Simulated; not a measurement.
## CaO (001) on Pb(100): work function and capacitance

How does CaO (001) on Pb(100) act as a gate dielectric or work-function layer?

Program: an electronic-structure code. Level of theory: plane-wave DFT, PBE-D3(BJ), built-in PAW. Results are calculated unless marked as measured.

## 1. The starting structure

The cell holds 4 atoms: 4 Pb. Its edges and angles: a = 3.401 Å, b = 3.401 Å, c = 25.597 Å, α = 90.0°, β = 90.0°, γ = 90.0°. Vacuum lies along c.

## 2. The bare metal

The metal alone, strained to the film's lattice, gives the work function from which the change is counted. The dipole correction removes the false field that a one-sided slab makes across the periodic vacuum, so each face gets a flat vacuum level of its own.

input.yaml reads:

```yaml
crystal:
  lattice:
    - [3.40118362, 0.0, 0.0]
    - [0.0, 3.40118362, 0.0]
    - [0.0, 0.0, 25.5973923614]
  atoms:
    - { symbol: Pb, position: [0.5, 0.5, 0.3515983141] }
    - { symbol: Pb, position: [0.0, 0.0, 0.4505327714] }
    - { symbol: Pb, position: [0.5, 0.5, 0.5494672286] }
    - { symbol: Pb, position: [0.0, 0.0, 0.6484016859] }
kpoints:
  mp_grid: { grid: [10, 10, 1] }
hamiltonian:
  xc: pbe
  dispersion: d3bj
scf:
  occupations: { method: fermi_dirac, width: 0.1 }
  convergence: { dr2_threshold: 1.0e-09 }
efield:
  axis: 3
  dipole_correction: true
  ramp_position: 0.97
  ramp_width: 0.06
relax:
  f_tol: 0.01
  max_steps: 90
  constraints: [{ sites: [0, 1] }]
output:
  write_potential: true
  write_density: true
  volumetric_format: npy
```

The run is started by

```sh
dft run input.yaml --threads 4 --pin off --max-ram 12288MiB --backend cpu --events-out ev --progress --plain --runs-dir out
```

Numbers of over 12 decimals in the logs are rounded to 6 here.

Output:

```text
Engine: dft, aarch64-unknown-linux-gnu
Pseudopotentials: kind: paw
Pseudopotential: Pb, paw, valence charge 14, recommended cutoff 420 eV (normal), Pb.paw
Functional definition: PBE
  parameter kappa = 0.804
  parameter beta = 0.066725
  exchange = pbe_x(kappa = kappa, mu = beta*pi^2/3)
  correlation = pbe_c(beta = beta)
Crystal: 4 atoms, lattice volume = 296.112 Å³
Basis set: ecut = 420 eV, 5817 PW (Γ), exchange–correlation on 48×48×360 points (8 copies of the dense FFT grid, shifted against one another)
Bands: 34, of which v1, the nominal top of the filled ones, is band 28 counted from 1 (27 counted from 0)
Symmetry: 8 space group operations
k-points: 21 of 100
Non-local potential: Pb, projectors of the file, l = 0: 2, l = 1: 2, l = 2: 2, l = 3: 2
PAW form: soft (Blöchl's): semilocal exchange-correlation on the pseudo side does not see the compensation charge
PAW one-centre angular grid: Pb, 590 points (default); XC on 64 Gauss nodes
Initial density: superposition of atomic densities (neutral atoms: chi_scale 0, normalization atom), corrected by the library's trained network
Initial wavefunctions: pseudopotential atomic-orbital guess
Functional: x = pbe(κ = 0.804, μ = 0.219515), c = pbe(β = 0.066725)
SCF iter   1: F=—  HF=-47626.445247 eV  |F-HF|=—  |Δ(HF+E_count)|=         —  Δρ=7.77e-4  dr2=4.29e-3  ethr=1.77e-3  p=0.000 e·Å  D=9.89e-15 V/Å  ΔV_dip=-0.00 eV  dr2_dipole=7.26e-9  V_vac-E_F(+/−)=3.64/3.64 eV  ⟨swp⟩=9.0  Hψ=3374  notcnv=0
efield: sawtooth ramp at fractional position 0.9700 (set: `efield.ramp_position`, or a place that a band, a saddle search or an elastic batch's reference lends), width 0.0600; the density the first Hamiltonian is built on has a dipole p = 0.000 e·Å; the dipole correction subtracts the counter field D = 9.89e-15 V/Å, which shifts the + side's vacuum level by -0.00 eV against the − side's; the planar-averaged density in the ramp window peaks in size at 6.8e-6 e/Å³
preconditioner: auto → LDOS  [metal: Δε(μ)=0.060 eV  Ē_g=15.907 eV  σ=0.100 eV  W_gap=0.15  n_scr=44 (ndim 8)  ℏωp=16.1 eV  f_vac=0.546  D(μ)=3.00/eV (n_scr^D=10)  β→1.0]
SCF iter   2: F=—  HF=-47626.447115 eV  |F-HF|=—  |Δ(HF+E_count)|=   1.87e-3  Δρ=4.43e-4  dr2=8.71e-4  ethr=7.66e-6  p=0.000 e·Å  D=5.08e-6 V/Å  ΔV_dip=-0.00 eV  dr2_dipole=4.99e-9  V_vac-E_F(+/−)=3.72/3.72 eV  ⟨swp⟩=2.9  Hψ=1668  notcnv=0  defer=2
SCF iter   3: F=—  HF=-47626.447063 eV  |F-HF|=—  |Δ(HF+E_count)|=   5.20e-5  Δρ=2.42e-4  dr2=2.95e-4  ethr=1.56e-6  p=0.000 e·Å  D=1.87e-6 V/Å  ΔV_dip=-0.00 eV  dr2_dipole=2.17e-10  V_vac-E_F(+/−)=3.73/3.73 eV  ⟨swp⟩=2.0  Hψ=1343  notcnv=0  defer=2
SCF iter   4: F=—  HF=-47626.447004 eV  |F-HF|=—  |Δ(HF+E_count)|=   5.88e-5  Δρ=8.58e-5  dr2=3.43e-5  ethr=5.27e-7  p=0.000 e·Å  D=9.36e-7 V/Å  ΔV_dip=-0.00 eV  dr2_dipole=1.79e-11  V_vac-E_F(+/−)=3.73/3.73 eV  ⟨swp⟩=2.5  Hψ=1315  notcnv=0  defer=2
SCF iter   5: F=—  HF=-47626.446977 eV  |F-HF|=—  |Δ(HF+E_count)|=   2.67e-5  Δρ=2.49e-5  dr2=3.02e-6  ethr=6.12e-8  p=0.000 e·Å  D=2.91e-7 V/Å  ΔV_dip=-0.00 eV  dr2_dipole=4.20e-11  V_vac-E_F(+/−)=3.73/3.73 eV  ⟨swp⟩=2.1  Hψ=1272  notcnv=0  defer=2
SCF iter   6: F=—  HF=-47626.447006 eV  |F-HF|=—  |Δ(HF+E_count)|=   2.87e-5  Δρ=3.64e-6  dr2=6.48e-8  ethr=5.40e-9  p=0.000 e·Å  D=7.13e-8 V/Å  ΔV_dip=-0.00 eV  dr2_dipole=6.34e-13  V_vac-E_F(+/−)=3.73/3.73 eV  ⟨swp⟩=2.0  Hψ=1316  notcnv=0  defer=2
SCF iter   7: F=—  HF=-47626.447006 eV  |F-HF|=—  |Δ(HF+E_count)|=   2.00e-8  Δρ=8.87e-7  dr2=3.01e-9  ethr=1.16e-10  p=0.000 e·Å  D=2.28e-8 V/Å  ΔV_dip=-0.00 eV  dr2_dipole=2.73e-13  V_vac-E_F(+/−)=3.73/3.73 eV  ⟨swp⟩=2.1  Hψ=1321  notcnv=0  defer=2
SCF iter   8: F=—  HF=-47626.447006 eV  |F-HF|=—  |Δ(HF+E_count)|=   2.80e-9  Δρ=3.53e-7  dr2=1.03e-9  ethr=1.79e-12  p=0.000 e·Å  D=8.88e-9 V/Å  ΔV_dip=-0.00 eV  dr2_dipole=4.53e-13  V_vac-E_F(+/−)=3.73/3.73 eV  ⟨swp⟩=9.0  Hψ=4609  notcnv=0
SCF iter   9: F=-47626.447006 eV  HF=-47626.447006 eV  |F-HF|=2.91e-11  |Δ(HF+E_count)|=  4.00e-10  Δρ=1.17e-7  dr2=4.83e-11  ethr=1.79e-12  p=0.000 e·Å  D=2.85e-9 V/Å  ΔV_dip=-0.00 eV  dr2_dipole=3.53e-15  V_vac-E_F(+/−)=3.73/3.73 eV  ⟨swp⟩=7.9  Hψ=4048  notcnv=0
SCF 1 converged in 9 iterations: F = -47626.447006 eV  dr2 = 4.83e-11
  greatest PAW one-centre occupation: 0.978 electrons in one spin orbital (limit 2), on the Pb atom at site 0 (counted from 0), in its partial waves of l = 2
relax step   1: F+E_penalty+E_count = -47626.44700593 eV  Δ(F+E_penalty+E_count) = +0.000e0 eV  max|allowed force component| = 3.524e-1 eV/Å  Δτ_max = 0.0000 Å  (9 SCF iters, accepted)
Initial density: handed on by an earlier stage of this run
Initial wavefunctions: those handed on with the density
iter 1 solved again at ethr=4.27e-5 eV; its pass at ethr=3.10e-3 eV (dr2=2.39e-2 eV) is discarded
SCF iter   1: F=—  HF=-47626.473735 eV  |F-HF|=—  |Δ(HF+E_count)|=         —  Δρ=1.24e-3  dr2=2.38e-2  ethr=4.27e-5  p=-0.000 e·Å  D=-2.69e-8 V/Å  ΔV_dip=0.00 eV  dr2_dipole=4.37e-3  V_vac-E_F(+/−)=3.74/3.74 eV  ⟨swp⟩=1.2  Hψ=3057  notcnv=0  defer=3
efield: sawtooth ramp at fractional position 0.9700 (set: `efield.ramp_position`, or a place that a band, a saddle search or an elastic batch's reference lends), width 0.0600; the density the first Hamiltonian is built on has a dipole p = -0.000 e·Å; the dipole correction subtracts the counter field D = -2.69e-8 V/Å, which shifts the + side's vacuum level by +0.00 eV against the − side's; the planar-averaged density in the ramp window peaks in size at 3.9e-7 e/Å³
preconditioner: auto → LDOS  [metal: Δε(μ)=0.016 eV  Ē_g=15.896 eV  σ=0.100 eV  W_gap=0.04  n_scr=44 (ndim 8)  ℏωp=16.1 eV  f_vac=0.543  D(μ)=2.79/eV (n_scr^D=10)  β→1.0]
SCF iter   2: F=—  HF=-47626.472111 eV  |F-HF|=—  |Δ(HF+E_count)|=   1.62e-3  Δρ=3.96e-4  dr2=3.04e-3  ethr=4.26e-5  p=-0.000 e·Å  D=-3.02e-5 V/Å  ΔV_dip=0.00 eV  dr2_dipole=9.57e-4  V_vac-E_F(+/−)=3.77/3.77 eV  ⟨swp⟩=1.5  Hψ=731  notcnv=0  defer=3
SCF iter   3: F=—  HF=-47626.472118 eV  |F-HF|=—  |Δ(HF+E_count)|=   7.11e-6  Δρ=3.60e-4  dr2=4.92e-4  ethr=5.43e-6  p=0.000 e·Å  D=9.13e-5 V/Å  ΔV_dip=-0.00 eV  dr2_dipole=1.10e-5  V_vac-E_F(+/−)=3.76/3.76 eV  ⟨swp⟩=2.0  Hψ=1339  notcnv=0  defer=3
SCF iter   4: F=—  HF=-47626.471972 eV  |F-HF|=—  |Δ(HF+E_count)|=   1.46e-4  Δρ=5.29e-5  dr2=2.84e-5  ethr=8.79e-7  p=0.000 e·Å  D=7.04e-5 V/Å  ΔV_dip=-0.00 eV  dr2_dipole=4.02e-6  V_vac-E_F(+/−)=3.76/3.76 eV  ⟨swp⟩=2.0  Hψ=1330  notcnv=0  defer=3
SCF iter   5: F=—  HF=-47626.471960 eV  |F-HF|=—  |Δ(HF+E_count)|=   1.22e-5  Δρ=1.17e-5  dr2=1.11e-6  ethr=5.08e-8  p=0.000 e·Å  D=1.08e-4 V/Å  ΔV_dip=-0.00 eV  dr2_dipole=2.62e-7  V_vac-E_F(+/−)=3.76/3.76 eV  ⟨swp⟩=2.8  Hψ=1357  notcnv=0  defer=3
SCF iter   6: F=—  HF=-47626.471983 eV  |F-HF|=—  |Δ(HF+E_count)|=   2.30e-5  Δρ=3.33e-6  dr2=7.70e-8  ethr=1.99e-9  p=0.000 e·Å  D=1.17e-4 V/Å  ΔV_dip=-0.00 eV  dr2_dipole=9.09e-10  V_vac-E_F(+/−)=3.76/3.76 eV  ⟨swp⟩=2.6  Hψ=1298  notcnv=0  defer=3
SCF iter   7: F=—  HF=-47626.471983 eV  |F-HF|=—  |Δ(HF+E_count)|=   3.03e-8  Δρ=1.16e-6  dr2=7.33e-9  ethr=1.37e-10  p=0.000 e·Å  D=1.22e-4 V/Å  ΔV_dip=-0.00 eV  dr2_dipole=1.62e-9  V_vac-E_F(+/−)=3.76/3.76 eV  ⟨swp⟩=2.4  Hψ=1254  notcnv=0  defer=3
SCF iter   8: F=-47626.471983 eV  HF=-47626.471983 eV  |F-HF|=1.88e-9  |Δ(HF+E_count)|=   2.52e-9  Δρ=3.09e-7  dr2=6.61e-10  ethr=1.79e-12  p=0.000 e·Å  D=1.22e-4 V/Å  ΔV_dip=-0.00 eV  dr2_dipole=5.74e-11  V_vac-E_F(+/−)=3.76/3.76 eV  ⟨swp⟩=9.0  Hψ=4595  notcnv=0
SCF 2 converged in 8 iterations: F = -47626.471983 eV  dr2 = 6.61e-10
  greatest PAW one-centre occupation: 0.978 electrons in one spin orbital (limit 2), on the Pb atom at site 1 (counted from 0), in its partial waves of l = 2
relax step   2: F+E_penalty+E_count = -47626.47198319 eV  Δ(F+E_penalty+E_count) = -2.498e-2 eV  max|allowed force component| = 8.301e-2 eV/Å  Δτ_max = 0.1522 Å  (8 SCF iters, accepted)
SCF iter   1: F=—  HF=-47626.473463 eV  |F-HF|=—  |Δ(HF+E_count)|=         —  Δρ=2.42e-4  dr2=1.20e-3  ethr=1.31e-5  p=0.000 e·Å  D=1.22e-4 V/Å  ΔV_dip=-0.00 eV  dr2_dipole=2.85e-4  V_vac-E_F(+/−)=3.76/3.77 eV  ⟨swp⟩=3.7  Hψ=1997  notcnv=0  defer=3
efield: sawtooth ramp at fractional position 0.9700 (set: `efield.ramp_position`, or a place that a band, a saddle search or an elastic batch's reference lends), width 0.0600; the density the first Hamiltonian is built on has a dipole p = 0.000 e·Å; the dipole correction subtracts the counter field D = 1.22e-4 V/Å, which shifts the + side's vacuum level by -0.00 eV against the − side's; the planar-averaged density in the ramp window peaks in size at 3.8e-7 e/Å³
preconditioner: auto → LDOS  [metal: Δε(μ)=0.031 eV  Ē_g=15.904 eV  σ=0.100 eV  W_gap=0.08  n_scr=44 (ndim 8)  ℏωp=16.1 eV  f_vac=0.543  D(μ)=2.66/eV (n_scr^D=10)  β→1.0]
SCF iter   2: F=—  HF=-47626.473365 eV  |F-HF|=—  |Δ(HF+E_count)|=   9.79e-5  Δρ=7.36e-5  dr2=1.17e-4  ethr=2.13e-6  p=0.000 e·Å  D=2.03e-4 V/Å  ΔV_dip=-0.01 eV  dr2_dipole=4.73e-5  V_vac-E_F(+/−)=3.77/3.77 eV  ⟨swp⟩=1.0  Hψ=883  notcnv=0  defer=3
SCF iter   3: F=—  HF=-47626.473366 eV  |F-HF|=—  |Δ(HF+E_count)|=   4.08e-7  Δρ=6.39e-5  dr2=2.91e-5  ethr=2.10e-7  p=0.000 e·Å  D=6.64e-5 V/Å  ΔV_dip=-0.00 eV  dr2_dipole=7.38e-6  V_vac-E_F(+/−)=3.77/3.77 eV  ⟨swp⟩=2.7  Hψ=1358  notcnv=0  defer=3
SCF iter   4: F=—  HF=-47626.473349 eV  |F-HF|=—  |Δ(HF+E_count)|=   1.69e-5  Δρ=7.14e-6  dr2=2.39e-7  ethr=5.19e-8  p=0.000 e·Å  D=1.26e-4 V/Å  ΔV_dip=-0.00 eV  dr2_dipole=1.13e-8  V_vac-E_F(+/−)=3.77/3.77 eV  ⟨swp⟩=2.0  Hψ=1204  notcnv=0  defer=3
SCF iter   5: F=—  HF=-47626.473377 eV  |F-HF|=—  |Δ(HF+E_count)|=   2.82e-5  Δρ=3.30e-6  dr2=1.09e-7  ethr=4.28e-10  p=0.000 e·Å  D=1.27e-4 V/Å  ΔV_dip=-0.00 eV  dr2_dipole=2.42e-8  V_vac-E_F(+/−)=3.77/3.77 eV  ⟨swp⟩=2.4  Hψ=1347  notcnv=0  defer=3
SCF iter   6: F=—  HF=-47626.473377 eV  |F-HF|=—  |Δ(HF+E_count)|=   2.85e-9  Δρ=1.33e-6  dr2=1.18e-8  ethr=1.95e-10  p=0.000 e·Å  D=1.33e-4 V/Å  ΔV_dip=-0.00 eV  dr2_dipole=2.79e-9  V_vac-E_F(+/−)=3.77/3.77 eV  ⟨swp⟩=2.3  Hψ=1217  notcnv=0  defer=3
SCF iter   7: F=-47626.473377 eV  HF=-47626.473377 eV  |F-HF|=8.08e-10  |Δ(HF+E_count)|=  7.57e-10  Δρ=2.51e-7  dr2=4.07e-10  ethr=1.79e-12  p=0.000 e·Å  D=1.34e-4 V/Å  ΔV_dip=-0.00 eV  dr2_dipole=8.91e-11  V_vac-E_F(+/−)=3.77/3.77 eV  ⟨swp⟩=7.2  Hψ=5029  notcnv=0
SCF 3 converged in 7 iterations: F = -47626.473377 eV  dr2 = 4.07e-10
relax step   3: F+E_penalty+E_count = -47626.47337678 eV  Δ(F+E_penalty+E_count) = -1.394e-3 eV  max|allowed force component| = 2.718e-3 eV/Å  Δτ_max = 0.0308 Å  (7 SCF iters, accepted)
NSCF: frozen V_eff on 21 k-points
the band table was solved once a step of the walk had ended and its energy, with any forces and stress, was formed, with the checks that follow a solve (3291 applications of the Hamiltonian). They found nothing against the state; the energy, forces and stress were not computed again (output.eigenvalues in the input reference)
SCF converged after 7 iterations
Free energy (F): -47626.473377 eV
Harris-Foulkes:  -47626.473377 eV  (|F-HF|=8.08e-10)
Internal energy: -47626.391521 eV  (E = F + TS)
E sigma→0 (E₀):  -47626.432449 eV
Entropy (-TS):   -0.081856 eV (-20.464 meV/atom)
Fermi energy:    2.281974 eV
Dipole field:    D = 0.000145 V/Å  (p = 0.000237 e·Å, saw-weighted, corrected)
Work function:   Φ+ = 3.7683 eV   Φ− = 3.7720 eV
Levels:          The Fermi level and band energies are counted from a zero that moves with the ramp; work functions are not
--- Per-component energies (eV) ---
  E_band       = -632.144259
  E_kinetic    = 1155.320661
  E_local      = -42477.482065  (includes V_loc(G=0)·N_el)
  E_nonlocal   = 1398.110204
  E_hartree    = 20580.031145
  E_xc         = -882.367589
  E_vxc        = -528.917888  (∫ρ·V_xc dr)
  E_paw        = -41622.375828  (= ΣΔE_a)
  E_vpaw       = -1339.235755  (= ΣTr[D̂ρ^β])
  E_aug_tail   = 0.000192  (compensation charges beyond the density's cutoff)
  E_efield     = 0.000000  (sawtooth field / dipole correction)
  E_vefield    = -0.000544  (∫n·V_field dr)
  E_ewald      = 14223.621491
  E_disp       = -1.249732  (pairwise vdW)
  E_smearing   = -0.081856  (= −TS)
  E_closure    = 0.000000  (closes the sum)
  Σ components = -47626.473377   (vs F -47626.473377, Δ=0.00e0)
--- Forces (eV/Å), atoms counted from 1 ---
  atom   1  Pb    -0.00000000     0.00000000     0.14939767
  atom   2  Pb     0.00000000     0.00000000    -0.15324047
  atom   3  Pb    -0.00000000     0.00000000     0.00271788
  atom   4  Pb     0.00000000     0.00000000     0.00112319
  max |Σ_I F_I| component: 1.74e-6 eV/Å
--- Band table (eV; the first three rows and the last of 21) ---
  k-point 0: bands = [... 24 lower, -0.5973, 1.4198, 3.9421, 5.2812, 5.2812, 5.5064, 5.8929, 6.1001, ... 2 higher]
  k-point 1: bands = [... 24 lower, -0.4528, 1.4463, 3.5675, 4.1062, 5.1708, 5.4025, 5.4390, 6.1017, ... 2 higher]
  k-point 2: bands = [... 24 lower, -0.0659, 1.0972, 2.0374, 2.6943, 3.9076, 4.9317, 5.3962, 5.9002, ... 2 higher]
  k-point 20: bands = [... 24 lower, -0.5196, -0.5196, 0.2855, 0.2855, 1.9635, 1.9635, 3.2182, 3.2182, ... 2 higher]
--- Relaxed structure (3 steps of the walk, 3 accepted, 0 SCFs on fresh bases) ---
  F+E_penalty+E_count = -47626.47337678 eV   max|allowed force component| = 2.718e-3 eV/Å
  atoms:
    - { symbol: Pb, position: [0.500000, 0.500000, 0.351598] }
    - { symbol: Pb, position: [0.0, 0.0, 0.450533] }
    - { symbol: Pb, position: [0.500000, 0.500000, 0.556614] }
    - { symbol: Pb, position: [0.0, 0.0, 0.651760] }
```

Elapsed: 14 s, on 4 threads of Arm Neoverse V1, shared host; peak memory 0.61 GiB.

The steps of the relaxation:

| step | energy less that of the first step (eV) | largest force component (eV/Å) |
| --- | --- | --- |
| 1 | 0.0000 | 0.3524 |
| 2 | -0.0250 | 0.0830 |
| 3 | -0.0264 | 0.0027 |

Forces are held to the 8 operations that the run works with; a distortion that breaks them can't arise in this run.

The atoms that moved most (Å):

```csv
atom,dx,dy,dz,length
Pb3,0.000,0.000,0.183,0.183
Pb4,0.000,0.000,0.086,0.086
```

Final coordinates:

```xyz
4
Lattice="3.4012 0.0000 0.0000 0.0000 3.4012 0.0000 0.0000 0.0000 25.5974" Properties=species:S:1:pos:R:3
Pb    1.7006    1.7006    9.0000
Pb    0.0000    0.0000   11.5325
Pb    1.7006    1.7006   14.2479
Pb    0.0000    0.0000   16.6834
```

This step gave:

* energy at zero smearing: -47626.4324 eV
* work function, upper face: 3.768 eV
* dipole along the normal: 2.37e-4 e·Å

Running mean over 2.532 and then 2.405 Å of the planar mean; the ramp of the sawtooth is left out. Table of electron's electrostatic potential energy less the Fermi level by z:

```
z (Å)  electron's electrostatic potential energy less the Fermi level (eV)
  3.0                                                                 3.77
  3.5                                                                 3.77
  4.0                                                                 3.77
  4.5                                                                 3.76
  5.0                                                                 3.74
  5.5                                                                 3.67
  6.0                                                                 3.42
  6.5                                                                 2.72
  7.0                                                                 1.47
  7.5                                                               -0.240
  8.0                                                                -2.08
  8.5                                                                -3.74
  9.0                                                                -4.93
  9.5                                                                -5.56
 10.0                                                                -5.76
 10.5                                                                -5.80
 11.0                                                                -5.75
 11.5                                                                -5.59
 12.0                                                                -5.40
 12.5                                                                -5.25
 13.0                                                                -5.23
 13.5                                                                -5.34
 14.0                                                                -5.61
 14.5                                                                -5.91
 15.0                                                                -6.11
 15.5                                                                -6.14
 16.0                                                                -5.99
 16.5                                                                -5.45
 17.0                                                                -4.36
 17.5                                                                -2.76
 18.0                                                               -0.920
 18.5                                                                0.882
 19.0                                                                 2.33
 19.5                                                                 3.23
 20.0                                                                 3.61
 20.5                                                                 3.72
 21.0                                                                 3.75
 21.5                                                                 3.76
 22.0                                                                 3.77
 22.5                                                                 3.77
```

The relaxation took 3 steps and lowered the energy by 0.026 eV; the largest force on the free atoms ends at 0.0027 eV/Å.

The work function of the upper face is 3.77 eV.

(Continued in part 2 of 5.)

[Logs are printed without paths, hosts, clocks, repeated set-up lines and the standing remarks that a program may print on its own settings, such as how far it seeks lower states.]

[Hosts, paths, dates, database ids (printed as entryN), source tags and the programs' standing remarks are cut or masked in the printed files.]

[Maps of the electrostatic potential energy from the program leave out the sawtooth potential of an applied field or a dipole correction, so their vacuum need not be flat; planar profiles and work functions include it.]
